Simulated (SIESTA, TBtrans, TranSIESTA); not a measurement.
# Green-function transport: 4 layers of MgO(001) between W(100) leads (partly relaxed at zero bias, lead layers held), part 2 of 3

A study of how the conductance of 4 layers of MgO(001) between W(100) leads (partly relaxed at zero bias, lead layers held) changes with the level of theory. The current runs along the third cell vector; the first and last atoms are layers of the leads.

SIESTA 5.4.2, TranSIESTA 5.4.2 and TBtrans 5.4.2; PBE, numerical atomic orbitals (DZP), PseudoDojo norm-conserving files converted to PSML; periodic bulk run (the session's first sound run).

So far. Step 4 (The junction at zero bias): The cycle did not converge within its cap. Step 5 (The junction at zero bias, case periodic cell): Counted from each run's Fermi level, the end layer's on-site energies lie 0.087 eV from those of the bulk electrode, a step that scatters a little. The largest force on an atom between the electrode layers is 0.55 eV/Å.

**6. Transmission at zero bias**

This step: PBE, numerical atomic orbitals (DZP), PseudoDojo norm-conserving files converted to PSML; Hamiltonian of the periodic cell between leads' self-energies (TBtrans 5.4.2).

With the Hamiltonian fixed, the transmission follows on an energy grid along the real axis; no further self-consistency is needed.

The input, TBT.fdf:

```
TS.Voltage 0 eV
TBT.HS DEV.TSHS
%block TBT.k
  16 0 0 0.0
  0 16 0 0.0
  0 0 1 0.0
%endblock TBT.k
%block TBT.Contour.line
  from -0.62 eV to 0.62 eV
  delta 0.04 eV
  method mid-rule
%endblock TBT.Contour.line
TBT.T.Bulk true
TBT.DOS.Gf true
TBT.T.Eig 0
TBT.Elecs.Eta 0.0001 eV
%include DEV.fdf
```

Run with:

```
$ OMP_NUM_THREADS=1 mpirun -n 4 tbtrans TBT.fdf > periodic.tbt0.out
```

What it wrote:

```text
[set-up: chosen lines alone; mixer, timer, moment and ruler lines and repeats of a warning are left out throughout]
                           *  WELCOME TO TBtrans  *
reinit: Reading from file TBT.fdf
reinit: System Label: DEV
tbt: Number of transport k-points = 130
tbt: Electronic temperature (reference)             =  300.0000 K
tbt: No applied bias
tbt:           >> Electrodes <<
tbt: >> Left
tbt:   Chemical shift                               =    0.000000 eV
tbt:   Electronic temperature                       =  300.000000 K
tbt:   Electrode self-energy imaginary Eta          =  0.1000E-03 eV
tbt: >> Right
tbt:   Chemical shift                               =    0.000000 eV
tbt:   Electronic temperature                       =  300.000000 K
tbt:   Electrode self-energy imaginary Eta          =  0.1000E-03 eV
ts:              >> TBtrans contour <<
 Left principal cell is perfect!
 Right principal cell is perfect!
Region (12): [A]-device
  [ 5 -- 16 ]
  [ 1 -- 4 ]
  [ 17 -- 20 ]
  [ 12 -- 16 ]
Region (3): [TRI] device region
tbt: [memory] sum of electrode and sparse: 9.204 MB
tbt: Estimated file size of DEV.TBT.nc: 4.912 MB
[...]
Currents (ensure entire Fermi function window):
Left -> Right, V [V] / I [A]:  0.00000     V /  0.00000     A
Left -> Right, V [V] / P [W]:  0.00000     V /  0.00000     W
```

The job ended after 52 s (4 MPI ranks of Arm Neoverse V1, shared host; peak memory 0.19 GiB).

This step gave:

* transmission at the Fermi level: 4.30e-4
* open channels of the lead: 1.351
* conductance: 0.001079 G₀
* conductance per area: 8.27e11 S/m²
* thermopower: -186.7 μV/K

One spin. Table of transmission by energy, zero at the Fermi level:

```csv
energy (eV),transmission
-0.600,6.7e-4
-0.560,3.4e-4
-0.480,1.7e-4
-0.440,1.5e-4
-0.360,0.00271
-0.320,2.9e-4
-0.240,4.2e-5
-0.200,3.0e-5
-0.160,2.9e-5
-0.080,7.3e-5
-0.040,1.6e-4
0.000,4.3e-4
0.040,0.00218
0.080,0.00316
0.160,0.0160
0.200,0.00951
0.240,0.00960
0.320,0.0208
0.360,0.0159
0.440,0.0127
0.480,0.0141
0.560,0.0196
0.600,0.0240
```

At the mean Fermi level; k in fractions of b1, b2. Transmission by k, the first 40 of 130 rows:

| k1 | k2 | weight | t |
| --- | --- | --- | --- |
| -0.4375 | 0 | 0.007812 | 2.46e-4 |
| -0.375 | 0 | 0.007812 | 2.89e-5 |
| -0.3125 | 0 | 0.007812 | 3.52e-5 |
| -0.25 | 0 | 0.007812 | 5.12e-9 |
| -0.1875 | 0 | 0.007812 | 4.29e-8 |
| -0.125 | 0 | 0.007812 | 0.009319 |
| -0.0625 | 0 | 0.007812 | 0.01152 |
| 0 | 0 | 0.003906 | 1.26e-6 |
| 0.5 | 0 | 0.003906 | 9.70e-5 |
| -0.4375 | 0.0625 | 0.007812 | 2.12e-4 |
| -0.375 | 0.0625 | 0.007812 | 3.36e-5 |
| -0.3125 | 0.0625 | 0.007812 | 1.82e-5 |
| -0.25 | 0.0625 | 0.007812 | 2.28e-8 |
| -0.1875 | 0.0625 | 0.007812 | 3.61e-6 |
| -0.125 | 0.0625 | 0.007812 | 6.55e-4 |
| -0.0625 | 0.0625 | 0.007812 | 0.004203 |
| 0 | 0.0625 | 0.007812 | 0.01152 |
| 0.0625 | 0.0625 | 0.007812 | 0.004203 |
| 0.125 | 0.0625 | 0.007812 | 6.55e-4 |
| 0.1875 | 0.0625 | 0.007812 | 3.61e-6 |
| 0.25 | 0.0625 | 0.007812 | 2.28e-8 |
| 0.3125 | 0.0625 | 0.007812 | 1.82e-5 |
| 0.375 | 0.0625 | 0.007812 | 3.36e-5 |
| 0.4375 | 0.0625 | 0.007812 | 2.12e-4 |
| 0.5 | 0.0625 | 0.007812 | 3.87e-5 |
| -0.4375 | 0.125 | 0.007812 | 3.81e-8 |
| -0.375 | 0.125 | 0.007812 | 7.02e-8 |
| -0.3125 | 0.125 | 0.007812 | 6.72e-7 |
| -0.25 | 0.125 | 0.007812 | 1.48e-6 |
| -0.1875 | 0.125 | 0.007812 | 4.59e-7 |
| -0.125 | 0.125 | 0.007812 | 9.94e-6 |
| -0.0625 | 0.125 | 0.007812 | 6.55e-4 |
| 0 | 0.125 | 0.007812 | 0.009319 |
| 0.0625 | 0.125 | 0.007812 | 6.55e-4 |
| 0.125 | 0.125 | 0.007812 | 9.94e-6 |
| 0.1875 | 0.125 | 0.007812 | 4.59e-7 |
| 0.25 | 0.125 | 0.007812 | 1.48e-6 |
| 0.3125 | 0.125 | 0.007812 | 6.72e-7 |
| 0.375 | 0.125 | 0.007812 | 7.02e-8 |
| 0.4375 | 0.125 | 0.007812 | 3.81e-8 |

Mulliken DOS an atom, one spin over height of the atomic layer and energy from the Fermi level.

log10 of the mean of each cell in states/eV. Values, 12 rows by 8 columns:
```
-0.3 -0.6 -1.7 -2.1 -2.1 -1.7 -0.6 -0.3
-0.3 -0.7 -1.7 -2.2 -2.2 -1.7 -0.7 -0.3
-0.5 -0.7 -1.7 -2.0 -2.0 -1.7 -0.7 -0.5
-0.5 -0.7 -1.7 -2.0 -2.0 -1.7 -0.7 -0.5
-0.2 -0.6 -1.6 -1.9 -1.9 -1.6 -0.6 -0.2
 0.0 -0.6 -1.8 -2.4 -2.4 -1.8 -0.6  0.0
-0.4 -0.6 -2.0 -3.0 -3.0 -2.0 -0.6 -0.4
-0.4 -0.5 -2.0 -3.2 -3.2 -2.0 -0.5 -0.4
-0.3 -0.5 -1.8 -3.1 -3.1 -1.8 -0.4 -0.3
 0.0  0.0 -1.2 -2.5 -2.5 -1.2  0.0  0.0
-0.1 -0.4 -1.6 -3.0 -3.0 -1.6 -0.4 -0.1
 0.0 -0.3 -1.5 -3.0 -3.0 -1.5 -0.3  0.0
```
Columns: height of the atomic layer (Å) from 7.22 to 20.8 (not evenly spaced); rows upwards: energy from the Fermi level (eV) from -0.6 to 0.6.

One spin. The open channels of the lead by energy, zero at the Fermi level:

```csv
energy (eV),open channels of the lead
-0.600,1.24
-0.560,1.15
-0.520,1.15
-0.480,1.13
-0.440,1.10
-0.400,1.13
-0.360,1.13
-0.320,1.16
-0.280,1.16
-0.240,1.12
-0.200,1.18
-0.160,1.18
-0.120,1.16
-0.080,1.26
-0.040,1.32
0.000,1.35
0.040,1.36
0.080,1.40
0.120,1.34
0.160,1.40
0.200,1.52
0.240,1.60
0.280,1.59
0.320,1.60
0.360,1.69
0.400,1.76
0.440,1.88
0.480,1.98
0.520,2.01
0.560,2.04
0.600,2.04
```

One spin; device region. Table of density of states, device by energy, zero at the Fermi level; read off at these points:

| energy (eV) | density of states, device (states/eV) |
| --- | --- |
| -0.600 | 3.09 |
| -0.560 | 2.76 |
| -0.520 | 2.57 |
| -0.480 | 2.64 |
| -0.440 | 2.46 |
| -0.400 | 3.47 |
| -0.360 | 4.77 |
| -0.320 | 4.89 |
| -0.280 | 1.62 |
| -0.240 | 1.41 |
| -0.200 | 1.33 |
| -0.160 | 1.28 |
| -0.120 | 1.84 |
| -0.080 | 1.30 |
| -0.040 | 1.19 |
| 0.000 | 1.55 |
| 0.040 | 4.62 |
| 0.080 | 1.19 |
| 0.120 | 1.45 |
| 0.160 | 2.89 |
| 0.200 | 1.53 |
| 0.240 | 1.16 |
| 0.280 | 1.19 |
| 0.320 | 1.20 |
| 0.360 | 1.19 |
| 0.400 | 1.26 |
| 0.440 | 1.44 |
| 0.480 | 1.69 |
| 0.520 | 1.66 |
| 0.560 | 1.64 |
| 0.600 | 1.65 |

The conductance is 0.00108 G0. That is a thermal mean; T at the Fermi level itself gives 4.3e-4 G0. By hand: With G0 = 2e²/h = 77.48 µS, G = 0.00108 × 77.48 µS = 0.0836 µS, a resistance of 12.0 MΩ a cell. Per area that is a resistance of 1.21 Ω µm². The largest transmission lies at k = (-0.06, 0.00), 0.012.

**7. The junction at zero bias, case basis SZP, periodic cell**

This step: PBE, numerical atomic orbitals (SZP), PseudoDojo norm-conserving files converted to PSML; periodic run of the junction (SIESTA 5.4.2).

Changed here: basis SZP, periodic cell. A smaller basis is cheaper as a rule and a larger one more complete; the conductance shows what that is worth. The electrode was run again at this level first.

The input, DEV.fdf:

```
SystemLabel DEV
NumberOfAtoms 20
NumberOfSpecies 3
%block ChemicalSpeciesLabel
  1 74 W
  2 8 O
  3 12 Mg
%endblock ChemicalSpeciesLabel
LatticeConstant 1.0 Ang
%block LatticeVectors
  3.180000 0.000000 0.000000
  0.000000 3.180000 0.000000
  0.000000 0.000000 28.040000
%endblock LatticeVectors
AtomicCoordinatesFormat Ang
%block AtomicCoordinatesAndAtomicSpecies
  0.000000 0.000000 0.795000 1
  1.590000 1.590000 2.385000 1
  0.000000 0.000000 3.975000 1
  1.590000 1.590000 5.565000 1
  0.000000 0.000000 7.219739 1
  1.590000 1.590000 8.706772 1
  1.590000 1.590000 10.944845 2
  0.000000 0.000000 10.878028 3
  0.000000 0.000000 12.980797 2
  1.590000 1.590000 12.993755 3
  1.590000 1.590000 15.059138 2
  0.000000 0.000000 15.046403 3
  0.000000 0.000000 17.095143 2
  1.590000 1.590000 17.161970 3
  0.000000 0.000000 19.333109 1
  1.590000 1.590000 20.820336 1
  0.000000 0.000000 22.475000 1
  1.590000 1.590000 24.065000 1
  0.000000 0.000000 25.655000 1
  1.590000 1.590000 27.245000 1
%endblock AtomicCoordinatesAndAtomicSpecies
XC.Functional GGA
XC.Authors PBE
PAO.BasisSize SZP
PAO.EnergyShift 0.01 Ry
PAO.SplitNorm 0.15
Mesh.Cutoff 300 Ry
ElectronicTemperature 300 K
Spin non-polarized
MaxSCFIterations 200
SCF.MustConverge true
SCF.DM.Tolerance 0.0001
SCF.H.Tolerance 0.001 eV
SCF.Mixer.Method Pulay
SCF.Mixer.Weight 0.05
SCF.Mixer.History 10
WriteMullikenPop 1
%block kgrid.MonkhorstPack
  8 0 0 0.0
  0 8 0 0.0
  0 0 2 0.0
%endblock kgrid.MonkhorstPack
%block TS.Elecs
  Left
  Right
%endblock TS.Elecs
%block TS.Elec.Left
  HS ELEC.TSHS
  DM-init bulk
  chemical-potential Left
  semi-inf-direction -A3
  electrode-position 1
  bulk true
  Eta 0.0001 eV
  Out-of-core true
  tbt.Out-of-core false
%endblock TS.Elec.Left
%block TS.Elec.Right
  HS ELEC.TSHS
  DM-init bulk
  chemical-potential Right
  semi-inf-direction +A3
  electrode-position end -1
  bulk true
  Eta 0.0001 eV
  Out-of-core true
  tbt.Out-of-core false
%endblock TS.Elec.Right
%block TS.ChemPots
  Left
  Right
%endblock TS.ChemPots
%block TS.ChemPot.Left
  mu V/2
  contour.eq
    begin
      C-Left
      T-Left
    end
%endblock TS.ChemPot.Left
%block TS.Contour.C-Left
  part circle
  from -100.0 eV + V/2 to -10 kT + V/2
  points 40
  method g-legendre
%endblock TS.Contour.C-Left
%block TS.Contour.T-Left
  part tail
  from prev to inf
  points 10
  method g-fermi
%endblock TS.Contour.T-Left
%block TS.ChemPot.Right
  mu -V/2
  contour.eq
    begin
      C-Right
      T-Right
    end
%endblock TS.ChemPot.Right
%block TS.Contour.C-Right
  part circle
  from -100.0 eV - V/2 to -10 kT - V/2
  points 40
  method g-legendre
%endblock TS.Contour.C-Right
%block TS.Contour.T-Right
  part tail
  from prev to inf
  points 10
  method g-fermi
%endblock TS.Contour.T-Right
TS.Elecs.Neglect.Principal true
TS.Contours.Eq.Pole 2.5 eV
%block TS.Contours.nEq
  neq
%endblock TS.Contours.nEq
%block TS.Contour.nEq.neq
  part line
  from -|V|/2 - 5 kT to |V|/2 + 5 kT
  delta 0.02 eV
  method mid-rule
%endblock TS.Contour.nEq.neq
Diag.ParallelOverK true
SaveElectrostaticPotential true
DM.UseSaveDM true
SolutionMethod diagon
TS.HS.Save true
```

Run with:

```
$ OMP_NUM_THREADS=1 mpirun -n 4 siesta DEV.fdf > szp.scf0.out
```

What it wrote:

```text
[...]
initatomlists: Number of atoms, orbitals, and projectors:     20   224   468
siesta: k-grid: Number of k-points = 77
Attempting to read DM from file... Failed...
InitMesh: MESH = 36 x 36 x 300 = 388800
[...]
iscf     Eharris(eV)        E_KS(eV)     FreeEng(eV)     dDmax    Ef(eV) dHmax(eV)
[...]
scf:   22   -33023.629456   -33023.629437   -33023.649121  0.000152 -2.869883  0.002978
   scf:   23   -33023.629437   -33023.629437   -33023.649122  0.000023 -2.869899  0.002337
   scf:   24   -33023.629445   -33023.629441   -33023.649122  0.000081 -2.869832  0.001589
   scf:   25   -33023.629444   -33023.629442   -33023.649122  0.000013 -2.869816  0.000675
[...]
SCF Convergence by DM+H criterion
max |DM_out - DM_in|         :     0.0000125826
max |H_out - H_in|      (eV) :     0.0006745409
SCF cycle converged after 25 iterations
siesta:         Total =  -33023.629442
siesta:         Fermi =      -2.869816
Job completed
```

The job ended after 49 s (4 MPI ranks; peak memory 0.92 GiB).

Counted from each run's Fermi level, the end layer's on-site energies lie 0.10 eV from those of the bulk electrode, a step that scatters a little. The largest force on an atom between the electrode layers is 0.85 eV/Å.

**8. T(E) at 0 V**

This step: PBE, numerical atomic orbitals (SZP), PseudoDojo norm-conserving files converted to PSML; Hamiltonian of the periodic cell between leads' self-energies (TBtrans 5.4.2).

TBT.fdf is that of step 6.

Run with:

```
$ OMP_NUM_THREADS=1 mpirun -n 4 tbtrans TBT.fdf > szp.tbt0.out
```

What it wrote:

```text
[set-up: chosen lines alone; mixer, timer, moment and ruler lines and repeats of a warning are left out throughout]
                           *  WELCOME TO TBtrans  *
reinit: Reading from file TBT.fdf
reinit: System Label: DEV
tbt: Number of transport k-points = 130
tbt: Electronic temperature (reference)             =  300.0000 K
tbt: No applied bias
tbt:           >> Electrodes <<
tbt: >> Left
tbt:   Chemical shift                               =    0.000000 eV
tbt:   Electronic temperature                       =  300.000000 K
[...]
tbt:   Chemical shift                               =    0.000000 eV
tbt:   Electronic temperature                       =  300.000000 K
tbt:   Electrode self-energy imaginary Eta          =  0.1000E-03 eV
ts:              >> TBtrans contour <<
 Left principal cell is perfect!
 Right principal cell is perfect!
Region (12): [A]-device
  [ 5 -- 16 ]
  [ 1 -- 4 ]
  [ 17 -- 20 ]
  [ 12 -- 16 ]
Region (3): [TRI] device region
tbt: [memory] sum of electrode and sparse: 5.081 MB
tbt: Estimated file size of DEV.TBT.nc: 3.497 MB
[...]
Currents (ensure entire Fermi function window):
Left -> Right, V [V] / I [A]:  0.00000     V /  0.00000     A
Left -> Right, V [V] / P [W]:  0.00000     V /  0.00000     W
```

Wall time 19 s (4 MPI ranks); peak memory 0.2 GiB.

One spin. Transmission against energy, zero at the Fermi level:

energy (eV), transmission and a bar:
```
   -0.600     0.0001 
   -0.560     0.0019 ##
   -0.520     0.0001 
   -0.480     0.0037 #####
   -0.440     0.0001 
   -0.400     0.0001 
   -0.360     0.0002 
   -0.320     0.0051 ######
   -0.280     0.0024 ###
   -0.240     0.0004 
   -0.200     0.0002 
   -0.160     0.0001 
   -0.120     0.0001 
   -0.080     0.0001 
   -0.040     0.0002 
    0.000     0.0004 
    0.040     0.0013 #
    0.080     0.0062 ########
    0.120     0.0144 ##################
    0.160     0.0063 ########
    0.200     0.0059 #######
    0.240     0.0096 ############
    0.280     0.0197 ########################
    0.320     0.0142 #################
    0.360     0.0105 #############
    0.400     0.0097 ############
    0.440     0.0107 #############
    0.480     0.0129 ################
    0.520     0.0164 ####################
    0.560     0.0198 #########################
    0.600     0.0243 ##############################
```

The conductance is 0.00108 G0, within 0.5 % of that of the case periodic cell. That is a thermal mean; T at the Fermi level itself gives 4.0e-4 G0. Per area that is a resistance of 1.21 Ω µm².

**9. The junction at zero bias, case functional LDA, periodic cell**

This step: LDA, numerical atomic orbitals (DZP), PseudoDojo norm-conserving files converted to PSML; periodic run of the junction (SIESTA 5.4.2).

Changed here: functional LDA, periodic cell. The functional moves the levels of the channel against the Fermi level. The electrode was run again at this level first.

Changes to DEV.fdf since step 7:

```diff
@@ -37,5 +37,5 @@
 %endblock AtomicCoordinatesAndAtomicSpecies
-XC.Functional GGA
-XC.Authors PBE
-PAO.BasisSize SZP
+XC.Functional LDA
+XC.Authors PW92
+PAO.BasisSize DZP
 PAO.EnergyShift 0.01 Ry
```

Run with:

```
$ OMP_NUM_THREADS=1 mpirun -n 4 siesta DEV.fdf > lda.scf0.out
```

What it wrote:

```text
[...]
initatomlists: Number of atoms, orbitals, and projectors:     20   316   468
siesta: k-grid: Number of k-points = 77
Attempting to read DM from file... Failed...
InitMesh: MESH = 36 x 36 x 300 = 388800
[...]
iscf     Eharris(eV)        E_KS(eV)     FreeEng(eV)     dDmax    Ef(eV) dHmax(eV)
[...]
scf:   23   -33035.066054   -33035.066054   -33035.088562  0.000135 -3.310668  0.005608
   scf:   24   -33035.066055   -33035.066055   -33035.088564  0.000167 -3.310865  0.001706
   scf:   25   -33035.066056   -33035.066055   -33035.088564  0.000038 -3.310902  0.001408
   scf:   26   -33035.066058   -33035.066057   -33035.088564  0.000054 -3.310943  0.000644
[...]
SCF Convergence by DM+H criterion
max |DM_out - DM_in|         :     0.0000542391
max |H_out - H_in|      (eV) :     0.0006440653
SCF cycle converged after 26 iterations
siesta:         Total =  -33035.066057
siesta:         Fermi =      -3.310943
Job completed
```

Elapsed: 98 s, on 4 MPI ranks; peak memory 1.1 GiB.

Counted from each run's Fermi level, the end layer's on-site energies lie 0.084 eV from those of the bulk electrode, a step that scatters a little. The largest force on an atom between the electrode layers is 0.46 eV/Å.

**10. Transmission at zero bias**

This step: LDA, numerical atomic orbitals (DZP), PseudoDojo norm-conserving files converted to PSML; Hamiltonian of the periodic cell between leads' self-energies (TBtrans 5.4.2).

TBT.fdf is that of step 8.

Run with:

```
$ OMP_NUM_THREADS=1 mpirun -n 4 tbtrans TBT.fdf > lda.tbt0.out
```

What it wrote:

```text
[set-up: chosen lines alone; mixer, timer, moment and ruler lines and repeats of a warning are left out throughout]
                           *  WELCOME TO TBtrans  *
reinit: Reading from file TBT.fdf
reinit: System Label: DEV
tbt: Number of transport k-points = 130
tbt: Electronic temperature (reference)             =  300.0000 K
tbt: No applied bias
tbt:           >> Electrodes <<
tbt: >> Left
tbt:   Chemical shift                               =    0.000000 eV
tbt:   Electronic temperature                       =  300.000000 K
[...]
tbt:   Chemical shift                               =    0.000000 eV
tbt:   Electronic temperature                       =  300.000000 K
tbt:   Electrode self-energy imaginary Eta          =  0.1000E-03 eV
ts:              >> TBtrans contour <<
 Left principal cell is perfect!
 Right principal cell is perfect!
Region (12): [A]-device
  [ 5 -- 16 ]
  [ 1 -- 4 ]
  [ 17 -- 20 ]
  [ 12 -- 16 ]
Region (3): [TRI] device region
tbt: [memory] sum of electrode and sparse: 9.209 MB
tbt: Estimated file size of DEV.TBT.nc: 4.912 MB
[...]
Currents (ensure entire Fermi function window):
Left -> Right, V [V] / I [A]:  0.00000     V /  0.00000     A
Left -> Right, V [V] / P [W]:  0.00000     V /  0.00000     W
```

Elapsed: 54 s, on 4 MPI ranks; peak memory 0.21 GiB.

One spin. Table of transmission by energy, zero at the Fermi level:

energy (eV), transmission and a bar:
```
   -0.600     0.0010 #
   -0.560     0.0003 
   -0.480     0.0003 
   -0.440     0.0006 
   -0.360     0.0238 ##############################
   -0.320     0.0071 #########
   -0.240     0.0004 
   -0.200     0.0004 
   -0.160     0.0002 
   -0.080     0.0009 #
   -0.040     0.0002 
    0.000     0.0006 #
    0.040     0.0019 ##
    0.080     0.0069 ########
    0.120     0.0175 ######################
    0.160     0.0101 ############
    0.200     0.0086 ###########
    0.240     0.0126 ################
    0.280     0.0204 #########################
    0.320     0.0172 #####################
    0.360     0.0131 ################
    0.440     0.0133 ################
    0.480     0.0155 ###################
    0.560     0.0224 ############################
    0.600     0.0240 ##############################
```

The conductance is 0.00149 G0, 38 % over that of the case periodic cell. That is a thermal mean; T at the Fermi level itself gives 6.5e-4 G0, and T(E) is not smooth near it. The layers next to the electrodes carry up to 4.8 times the density of states of their neighbours, as a mean over the energy window, which a clean join to the bulk electrodes would not give, so these densities of states aren't the junction's own. In two junctions of this kind that were run again with their own Hamiltonian in the electrode layers, the excess vanished and the conductance moved by 4 and 5 % (one of them with a smaller broadening too); single k-points can move more. Per area that is a resistance of 0.876 Ω µm².

**11. Self-consistent junction, 0 V**

This step: PBE, numerical atomic orbitals (DZP), PseudoDojo norm-conserving files converted to PSML; periodic run of the junction (SIESTA 5.4.2).

 The transverse mesh named in this case acts in the transmission step alone.

Changes to DEV.fdf since step 9:

```diff
@@ -37,4 +37,4 @@
 %endblock AtomicCoordinatesAndAtomicSpecies
-XC.Functional LDA
-XC.Authors PW92
+XC.Functional GGA
+XC.Authors PBE
 PAO.BasisSize DZP
```

Run with:

```
$ OMP_NUM_THREADS=1 mpirun -n 4 siesta DEV.fdf > dense.scf0.out
```

What it wrote:

```text
[...]
initatomlists: Number of atoms, orbitals, and projectors:     20   316   468
siesta: k-grid: Number of k-points = 77
Attempting to read DM from file... Failed...
InitMesh: MESH = 36 x 36 x 300 = 388800
[...]
iscf     Eharris(eV)        E_KS(eV)     FreeEng(eV)     dDmax    Ef(eV) dHmax(eV)
[...]
scf:   23   -33027.298749   -33027.298746   -33027.318662  0.000081 -3.043240  0.004505
   scf:   24   -33027.298755   -33027.298751   -33027.318663  0.000108 -3.043309  0.003137
   scf:   25   -33027.298759   -33027.298755   -33027.318663  0.000077 -3.043299  0.001639
   scf:   26   -33027.298765   -33027.298760   -33027.318664  0.000067 -3.043220  0.000792
[...]
SCF Convergence by DM+H criterion
max |DM_out - DM_in|         :     0.0000669400
max |H_out - H_in|      (eV) :     0.0007923262
SCF cycle converged after 26 iterations
siesta:         Total =  -33027.298760
siesta:         Fermi =      -3.043220
Job completed
```

Wall time 1.7 min (4 MPI ranks); peak memory 1.1 GiB.

Counted from each run's Fermi level, the end layer's on-site energies lie 0.087 eV from those of the bulk electrode, a step that scatters a little. The largest force on an atom between the electrode layers is 0.55 eV/Å.

(Continued in part 3 of 3.)

[Logs are printed without paths, hosts, clocks, repeated set-up lines and the standing remarks that a program may print on its own settings, such as how far it seeks lower states.]

[Hosts, paths, dates, database ids (printed as entryN), source tags and the programs' standing remarks are cut or masked in the printed files.]

[The hand estimate by Mott's formula is printed only where it lies within 25 % of the full integral.]
